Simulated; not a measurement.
**S on W(100): change of the work function**

Aim: the work function of W(100) at several coverages of S (hollow site), and the dipole that each adsorbate carries.

Program: an electronic-structure code. Level of theory: plane-wave DFT, PBE-D3(BJ), built-in PAW, in the first sound run; inputs show where later runs differ. Results are calculated unless marked as measured.

This is a report of a sequence of runs, with most program output left out.

### 1. The structure

The cell holds 5 atoms: 5 W. Its edges and angles: a = 3.160 Å, b = 3.160 Å, c = 24.320 Å, α = 90.0°, β = 90.0°, γ = 90.0°. Vacuum lies along c.

### 2. The clean slab

The bare slab comes first, as the zero from which every change is counted. The two lowest layers are held at bulk places and the upper ones relax. The dipole correction removes the false field that a one-sided slab makes across the periodic vacuum, so each face gets a flat vacuum level of its own.

The input, input.yaml:

```yaml
crystal:
  lattice:
    - [3.16, 0.0, 0.0]
    - [0.0, 3.16, 0.0]
    - [0.0, 0.0, 24.32]
  atoms:
    - { symbol: W, position: [0.0, 0.0, 0.3700657895] }
    - { symbol: W, position: [0.5, 0.5, 0.4350328947] }
    - { symbol: W, position: [0.0, 0.0, 0.5] }
    - { symbol: W, position: [0.5, 0.5, 0.5649671053] }
    - { symbol: W, position: [0.0, 0.0, 0.6299342105] }
kpoints:
  mp_grid: { grid: [10, 10, 1] }
hamiltonian:
  xc: pbe
  dispersion: d3bj
scf:
  occupations: { method: fermi_dirac, width: 0.1 }
  convergence: { dr2_threshold: 1.0e-08 }
efield:
  axis: 3
  dipole_correction: true
  ramp_position: 0.97
  ramp_width: 0.06
relax:
  f_tol: 0.02
  max_steps: 60
  constraints: [{ sites: [0, 1] }]
output:
  write_potential: true
  write_density: true
  volumetric_format: npy
```

On the command line:

```sh
$ dft run input.yaml --threads 4 --pin off --max-ram 12288MiB --backend cpu --events-out ev --progress --plain --runs-dir out
```

Elapsed: 27 s, on 4 threads of Arm Neoverse V1, shared host; peak memory 0.62 GiB; 1.7 min of CPU time.

Relaxation path:

```tsv
step	energy less that of the first step (eV)	largest force component (eV/Å)
1	0.0000	1.5320
2	0.0424	2.0768
3	-0.1291	0.2321
4	-0.1309	0.1231
5	-0.1333	0.0062
```

Relaxation step 2 was tried and not accepted.

The run keeps the 8 symmetry operations that it works with, so distortions that break them were not tested.

The atoms that moved most (Å):

```tsv
atom	dx	dy	dz	length
W5	0.000	0.000	-0.132	0.132
W4	0.000	0.000	0.032	0.032
W3	0.000	0.000	-0.019	0.019
```

The relaxed structure:

```xyz
5
Lattice="3.1600 0.0000 0.0000 0.0000 3.1600 0.0000 0.0000 0.0000 24.3200" Properties=species:S:1:pos:R:3
W     0.0000    0.0000    9.0000
W     1.5800    1.5800   10.5800
W     0.0000    0.0000   12.1408
W     1.5800    1.5800   13.7715
W     0.0000    0.0000   15.1881
```

Numbers from this step:

| Quantity | Value |
| --- | --- |
| energy at zero smearing | -51921.2949 eV |
| work function, upper face | 4.137 eV |
| work function, lower face | 4.252 eV |
| dipole along the normal | 0.006328 e·Å |
| step between the vacuum levels | -0.1147 eV |

Running mean over 1.58 Å of the planar mean; the ramp of the sawtooth is left out. Table of electron's electrostatic potential energy less the Fermi level by z:

```tsv
z (Å)	electron's electrostatic potential energy less the Fermi level (eV)
3.0	4.25
3.5	4.25
4.0	4.25
4.5	4.25
5.0	4.24
5.5	4.22
6.0	4.16
6.5	3.97
7.0	3.41
7.5	1.69
8.0	-2.57
8.5	-7.98
9.0	-11.3
9.5	-12.1
10.0	-12.4
10.5	-12.6
11.0	-12.8
11.5	-12.9
12.0	-12.7
12.5	-12.3
13.0	-12.2
13.5	-12.6
14.0	-13.6
14.5	-14.0
15.0	-12.9
15.5	-9.83
16.0	-4.67
16.5	0.378
17.0	2.91
17.5	3.72
18.0	4.00
18.5	4.09
19.0	4.12
19.5	4.13
20.0	4.14
20.5	4.14
21.0	4.14
```

The relaxation took 5 steps and lowered the energy by 0.13 eV; the largest force on the free atoms ends at 0.0062 eV/Å.

The work function of the upper face is 4.14 eV.

### 3. The covered slab, k-mesh 4×4×1, coverage 0.111 ML

System of this step: W45S (S/W(100)). The cell holds 46 atoms: 45 W and 1 S. Cell: a = 9.480 Å, b = 9.480 Å, c = 25.881 Å, α = 90.0°, β = 90.0°, γ = 90.0°. Vacuum lies along c.

The clean slab as it ended is repeated in the plane and the adsorbate is set on one face; the cell's size fixes the coverage, and the k-mesh shrinks with it to keep the sampling density about even. Adsorbate and upper layers relax, since the dipole depends on the height.

The input, input.yaml:

```yaml
crystal:
  lattice:
    - [9.48, 0.0, 0.0]
    - [0.0, 9.48, 0.0]
    - [0.0, 0.0, 25.8813052372]
  atoms:
    - { symbol: W, position: [0.0, 0.0, 0.3477413491] }
    - { symbol: W, position: [0.1666666667, 0.1666666667, 0.4087892748] }
    - { symbol: W, position: [0.0, 0.0, 0.4690948839] }
    - { symbol: W, position: [0.1666666667, 0.1666666667, 0.5321034816] }
    - { symbol: W, position: [0.0, 0.0, 0.5868382123] }
    - { symbol: W, position: [0.0, 0.3333333333, 0.3477413491] }
    - { symbol: W, position: [0.1666666667, 0.5, 0.4087892748] }
    - { symbol: W, position: [0.0, 0.3333333333, 0.4690948839] }
[... 34 atom lines left out ...]
    - { symbol: W, position: [0.6666666667, 0.6666666667, 0.4690948839] }
    - { symbol: W, position: [0.8333333333, 0.8333333333, 0.5321034816] }
    - { symbol: W, position: [0.6666666667, 0.6666666667, 0.5868382123] }
    - { symbol: S, position: [0.1666666667, 0.1666666667, 0.6522586509] }
kpoints:
  mp_grid: { grid: [4, 4, 1] }
hamiltonian:
  xc: pbe
  dispersion: d3bj
scf:
  occupations: { method: fermi_dirac, width: 0.1 }
  convergence: { dr2_threshold: 1.0e-08 }
efield:
  axis: 3
  dipole_correction: true
  ramp_position: 0.97
  ramp_width: 0.06
relax:
  f_tol: 0.02
  max_steps: 60
  constraints:
    - { sites: [0, 1, 5, 6, 10, 11, 15, 16, 20, 21, 25, 26, 30, 31, 35, 36, 40, 41] }
output:
  bader: true
  write_potential: true
  write_density: true
  volumetric_format: npy
```

Run time: 40 min. Hardware: 4 threads; peak memory 8.9 GiB; 2.7 h of CPU time.

The steps of the relaxation:

```tsv
step	energy less that of the first step (eV)	largest force component (eV/Å)
1	0.0000	2.1249
2	-0.7133	0.5316
3	-0.7937	1.0591
4	-0.9082	0.4750
5	-0.9645	0.2341
6	-0.9863	0.1285
7	-0.9886	0.0800
8	-0.9895	0.0633
9	-0.9902	0.0090
```

Forces are held to the 8 operations that the run works with; a distortion that breaks them can't arise in this run.

The atoms that moved most (Å):

```tsv
atom	dx	dy	dz	length
W15	-0.222	0.000	0.030	0.224
W35	0.000	-0.222	0.030	0.224
W40	0.000	0.222	0.030	0.224
W30	0.222	0.000	0.030	0.224
S46	0.000	0.000	-0.208	0.208
W20	-0.097	0.097	0.051	0.147
W25	-0.097	-0.097	0.051	0.147
W5	0.097	0.097	0.051	0.147
```

This step gave:

- energy at zero smearing: -468198.2292 eV
- work function, upper face: 4.300 eV
- work function, lower face: 4.246 eV
- dipole along the normal: -0.02685 e·Å
- step between the vacuum levels: 0.05406 eV

Running mean over 1.58 Å of the planar mean; the ramp of the sawtooth is left out. Electron's electrostatic potential energy less the Fermi level against z:

```tsv
z (Å)	electron's electrostatic potential energy less the Fermi level (eV)
3.5	4.25
4.0	4.25
4.5	4.24
5.0	4.24
5.5	4.22
6.0	4.15
6.5	3.97
7.0	3.40
7.5	1.69
8.0	-2.57
8.5	-7.98
9.0	-11.3
9.5	-12.1
10.0	-12.4
10.5	-12.5
11.0	-12.8
11.5	-12.8
12.0	-12.7
12.5	-12.5
13.0	-12.4
13.5	-12.6
14.0	-13.2
14.5	-13.4
15.0	-12.7
15.5	-10.4
16.0	-5.78
16.5	-0.830
17.0	2.06
17.5	3.32
18.0	3.97
18.5	4.21
19.0	4.28
19.5	4.29
20.0	4.30
20.5	4.30
21.0	4.30
21.5	4.30
22.0	4.30
22.5	4.30
```

The relaxation took 9 steps and lowered the energy by 0.99 eV; the largest force on the free atoms ends at 0.0090 eV/Å.

The covered face has 4.30 eV, +0.16 eV against the clean one; the bare back face has moved by -0.01 eV, a measure of how thin the slab is.

### 4. Adsorbate added, k-mesh 5×5×1, coverage 0.25 ML

System of this step: W20S (S/W(100)). The cell holds 21 atoms: 20 W and 1 S. Its edges and angles: a = 6.320 Å, b = 6.320 Å, c = 25.881 Å, α = 90.0°, β = 90.0°, γ = 90.0°. Vacuum lies along c.

Another coverage, to see how the dipoles act on each other as their distance changes.

The input, input.yaml:

```yaml
crystal:
  lattice:
    - [6.32, 0.0, 0.0]
    - [0.0, 6.32, 0.0]
    - [0.0, 0.0, 25.8813052372]
  atoms:
    - { symbol: W, position: [0.0, 0.0, 0.3477413491] }
    - { symbol: W, position: [0.25, 0.25, 0.4087892748] }
    - { symbol: W, position: [0.0, 0.0, 0.4690948839] }
    - { symbol: W, position: [0.25, 0.25, 0.5321034816] }
    - { symbol: W, position: [0.0, 0.0, 0.5868382123] }
    - { symbol: W, position: [0.0, 0.5, 0.3477413491] }
    - { symbol: W, position: [0.25, 0.75, 0.4087892748] }
    - { symbol: W, position: [0.0, 0.5, 0.4690948839] }
    - { symbol: W, position: [0.25, 0.75, 0.5321034816] }
    - { symbol: W, position: [0.0, 0.5, 0.5868382123] }
    - { symbol: W, position: [0.5, 0.0, 0.3477413491] }
    - { symbol: W, position: [0.75, 0.25, 0.4087892748] }
    - { symbol: W, position: [0.5, 0.0, 0.4690948839] }
    - { symbol: W, position: [0.75, 0.25, 0.5321034816] }
    - { symbol: W, position: [0.5, 0.0, 0.5868382123] }
    - { symbol: W, position: [0.5, 0.5, 0.3477413491] }
    - { symbol: W, position: [0.75, 0.75, 0.4087892748] }
    - { symbol: W, position: [0.5, 0.5, 0.4690948839] }
    - { symbol: W, position: [0.75, 0.75, 0.5321034816] }
    - { symbol: W, position: [0.5, 0.5, 0.5868382123] }
    - { symbol: S, position: [0.25, 0.25, 0.6522586509] }
kpoints:
  mp_grid: { grid: [5, 5, 1] }
hamiltonian:
  xc: pbe
  dispersion: d3bj
scf:
  occupations: { method: fermi_dirac, width: 0.1 }
  convergence: { dr2_threshold: 1.0e-08 }
efield:
  axis: 3
  dipole_correction: true
  ramp_position: 0.97
  ramp_width: 0.06
relax:
  f_tol: 0.02
  max_steps: 60
  constraints: [{ sites: [0, 1, 5, 6, 10, 11, 15, 16] }]
output:
  bader: true
  dos: { projected: true, e_range: [-8, 4] }
  write_potential: true
  write_density: true
  volumetric_format: npy
  elf: true
```

Elapsed: 8.5 min, on 4 threads; peak memory 3.8 GiB.

The steps of the relaxation:

```tsv
step	energy less that of the first step (eV)	largest force component (eV/Å)
1	0.0000	2.2792
2	-0.5685	1.0126
3	-0.6610	0.2677
4	-0.6878	0.1167
5	-0.7088	0.3385
6	-0.7492	0.4471
7	-0.8014	0.4168
8	-0.8161	1.4196
9	-0.8819	0.2237
10	-0.8788	0.1982
11	-0.8841	0.0183
```

Relaxation step 10 was tried and not accepted.

Forces are held to the 8 operations that the run works with; a distortion that breaks them can't arise in this run.

The atoms that moved most (Å):

```tsv
atom	dx	dy	dz	length
S21	0.000	0.000	-0.631	0.631
W20	0.063	0.063	0.062	0.108
W15	0.063	-0.063	0.062	0.108
W10	-0.063	0.063	0.062	0.108
W5	-0.063	-0.063	0.062	0.108
W19	0.000	0.000	-0.048	0.048
W4	0.000	0.000	-0.040	0.040
W3	0.000	0.000	0.011	0.011
```

Final coordinates:

```
W S
1.0
     6.32000    0.00000    0.00000
     0.00000    6.32000    0.00000
     0.00000    0.00000   25.88131
W S
20 1
Direct
  0.00000 0.00000 0.34774
  0.25000 0.25000 0.40879
  0.00006 0.00006 0.46951
  0.25000 0.25000 0.53056
  0.99006 0.99006 0.58924
  0.00000 0.50000 0.34774
  0.25000 0.75000 0.40879
  0.00006 0.49994 0.46951
  0.25000 0.75000 0.53176
  0.99006 0.50994 0.58924
  0.50000 0.00000 0.34774
  0.75000 0.25000 0.40879
  0.49994 0.00006 0.46951
  0.75000 0.25000 0.53176
  0.50994 0.99006 0.58924
  0.50000 0.50000 0.34774
  0.75000 0.75000 0.40879
  0.49994 0.49994 0.46951
  0.75000 0.75000 0.53026
  0.50994 0.50994 0.58924
  0.25000 0.25000 0.62787
```

This step gave:

```
energy at zero smearing        : -208591.6245 eV
work function, upper face      : 4.053 eV
work function, lower face      : 4.263 eV
dipole along the normal        : 0.04627 e·Å
step between the vacuum levels : -0.2096 eV
```

The density of states has structure finer than the step of the table below, so its rows give means over 0.25 eV, whole bins alone (the curve runs from -8 to 1.98 eV). Peaks (eV: height): -3.550: 40.5, -3.130: 40.1, -3.070: 42.4, -0.660: 41.2, 0.870: 39.9, 1.350: 42.7, 1.920: 44.2.

Table of density of states by energy, zero at the Fermi level; means over each step:

energy (eV), density of states (states/eV a cell) and a bar:
```
    -7.75        1.2 
    -7.50        0.8 
    -7.25        1.2 
    -7.00        4.4 ####
    -6.75        4.3 ####
    -6.50        6.9 ######
    -6.25        9.8 #########
    -6.00        5.7 #####
    -5.75       11.6 ###########
    -5.50       10.8 ##########
    -5.25       12.3 ############
    -5.00       16.7 ################
    -4.75       11.5 ###########
    -4.50       10.0 #########
    -4.25       21.9 ######################
    -4.00       20.5 ####################
    -3.75       11.8 ###########
    -3.50       24.0 ########################
    -3.25       19.2 ###################
    -3.00       30.2 ##############################
    -2.75       22.8 ######################
    -2.50       28.8 #############################
    -2.25       24.2 ########################
    -2.00       24.5 ########################
    -1.75       24.9 #########################
    -1.50       21.7 #####################
    -1.25       15.9 ###############
    -1.00       11.9 ###########
    -0.75       22.7 ######################
    -0.50       19.5 ###################
    -0.25       14.9 ##############
     0.00       21.7 #####################
     0.25       16.3 ################
     0.50       15.3 ###############
     0.75       23.2 #######################
     1.00       17.7 #################
     1.25       27.0 ###########################
     1.50       26.7 ##########################
     1.75       24.1 ########################
```

Projected DOS per atom over height of the atomic layer and energy from the Fermi level. Layers: W4 W4 W4 W4 W4 S from below.

Values in states/eV, 22 rows by 6 columns, each cell a mean:
```
1.63 1.30 1.12 1.16 1.12 0.23
1.57 0.86 1.17 0.97 1.47 0.18
1.37 0.63 0.83 0.58 1.36 0.26
1.24 0.43 0.69 0.38 1.14 0.24
2.32 0.38 0.49 0.31 1.03 0.12
1.85 0.64 0.36 0.54 1.69 0.17
0.80 0.49 0.27 0.52 1.02 0.12
1.26 0.84 0.82 0.82 1.04 0.17
1.28 1.07 1.20 0.94 1.17 0.22
1.45 1.25 1.22 1.02 1.22 0.28
1.13 1.44 1.29 1.30 0.99 0.31
0.58 1.20 1.10 1.71 1.32 0.56
0.52 1.04 0.89 1.11 0.86 0.85
1.30 1.44 1.12 1.00 0.66 0.23
0.34 0.60 0.80 0.63 0.30 0.50
0.31 0.81 1.21 0.83 0.31 0.42
0.25 0.68 0.90 0.71 0.32 0.92
0.15 0.36 0.46 0.48 0.32 1.64
0.11 0.23 0.24 0.43 0.55 2.83
0.11 0.21 0.18 0.24 0.24 0.72
0.02 0.06 0.10 0.08 0.05 0.09
0.02 0.08 0.13 0.10 0.04 0.05
```
Columns: height of the atomic layer (Å) from 9 to 16.2 (not evenly spaced); rows upwards: energy from the Fermi level (eV) from -7.96 to 1.95.

Electrostatic potential energy in the ca plane at fractional y = 0.250, with atoms of W and S within 0.2 Å of it. With pseudopotentials it is smooth inside the atoms' cores, unlike the true potential.

Values in eV, 9 rows by 16 columns, each cell a mean:
```
  7   5  -1  -3   5   1  -5   5   7   8   8   8   8   8   8   8
  8   6 -31 -39   2 -23 -44   0   8   9   8   8   8   8   8   8
  9   6 -36 -44   1 -27 -50  -2   8   9   9   8   8   8   8   8
  8   6  -6  -9   4  -3 -12   4   7   8   8   8   8   8   8   8
  7   5   4   3   5   4   3   5   5   7   8   8   8   8   8   8
  8   6 -14 -20   4 -10 -23   1 -13  -1   8   8   8   8   8   8
  9   6 -39 -48   0 -32 -52  -9 -30 -15   8   8   8   8   8   8
  8   6 -22 -29   3 -16 -33  -2 -21  -5   8   8   8   8   8   8
  7   5   3   2   5   3   1   4   4   7   8   8   8   8   8   8
```
Columns run along c (16.0 Å, from fractional 0.30 to 0.92 of the cell; values clipped at the 3rd and 97th percentile), rows up along a (6.3 Å). Atoms in or near the plane, at fractional coordinates: W at (0.41, 0.25), W at (0.53, 0.25), W at (0.41, 0.75), W at (0.53, 0.75), S at (0.63, 0.25).

Valence density in the ca plane at fractional y = 0.250, with atoms of W and S within 0.2 Å of it. It is the smooth field of the valence electrons, not physical close to the nuclei.

Ten steps, logarithmic in the rise over the least value, from '0' (0.0 e/Å³) to '9' (4.9 e/Å³), each cell a mean:
```
12333444444444444444333221000000000000000000
12233456665444456654432211000000000000000000
11233468986444579985432210000000000000000000
11223489998544599996432110000000000000000000
11223489998544589996432110000000000000000000
11233468986444579985432210000000000000000000
12233446654444456654432211000000000000000000
12333444444444444444333221000000000000000000
12333444344444444443333332100000000000000000
12233444444444444444344443210000000000000000
11233457875444468875455665320000000000000000
11223479997444589996456666521000000000000000
11223489998544699996566456531000000000000000
11223479997444589996456666521000000000000000
11233457875444468865445665320000000000000000
12233444444444444444344443210000000000000000
12333444344444444443333322100000000000000000
```
Columns run along c (16.0 Å, from fractional 0.30 to 0.92 of the cell), rows up along a (6.3 Å). Atoms in or near the plane, at fractional coordinates: W at (0.41, 0.25), W at (0.53, 0.25), W at (0.41, 0.75), W at (0.53, 0.75), S at (0.63, 0.25).

ELF in the ca plane at fractional y = 0.250, with atoms of W and S within 0.2 Å of it. It is the smooth field of the valence electrons, not physical close to the nuclei.

Ten even steps from '0' (0.00) to '9' (0.88), each cell a mean:
```
44445543234545542234443322100000000000000000
34455432323455433323554321100000000000000000
33444347774344257763344321100000000000000000
23443156265233264373234321100000000000000000
23443156265233264373234321100000000000000000
33444346664344257663344321100000000000000000
34455432223455432223554321100000000000000000
44445543234545542234443322100000000000000000
44444554345544554344333444310000000000000000
34445532123555432123346787641000000000000000
33455335553355345542368899863100000000000000
23444257575243266572377459985100000000000000
23443155155132263273376018985200000000000000
23444257575243266572377459984100000000000000
33455434543355345542368899863100000000000000
34445532123555432123345787631000000000000000
44444554345544554344333444310000000000000000
```
Columns run along c (16.0 Å, from fractional 0.30 to 0.92 of the cell), rows up along a (6.3 Å). Atoms in or near the plane, at fractional coordinates: W at (0.41, 0.25), W at (0.53, 0.25), W at (0.41, 0.75), W at (0.53, 0.75), S at (0.63, 0.25).

The relaxation took 11 steps and lowered the energy by 0.88 eV; the largest force on the free atoms ends at 0.018 eV/Å.

By hand: a sheet of dipoles makes a step −p/(ε₀A) in the electron's potential. With e/ε₀ = 180.95 V·Å, p = 0.04627 e·Å and A = 39.94 Å², that is −180.95 × (0.04627) / 39.94 = -0.210 eV, and the two vacuum levels of the run differ by -0.210 eV.

The covered face has 4.05 eV, -0.08 eV against the clean one; the bare back face has moved by +0.01 eV, a measure of how thin the slab is.

(Continued in part 2 of 2.)

[Logs are printed without paths, hosts, clocks, repeated set-up lines and the standing remarks that a program may print on its own settings, such as how far it seeks lower states.]

[Hosts, paths, dates, database ids (printed as entryN), source tags and the programs' standing remarks are cut or masked in the printed files.]

[Maps of the electrostatic potential energy from the program leave out the sawtooth potential of an applied field or a dipole correction, so their vacuum need not be flat; planar profiles and work functions include it.]

[The density of states shown here was stored with 400 of the rows of the run's finer table, so its peaks can read low, often by over a quarter, or be missed, and its means over a window can be off by a tenth or more.]
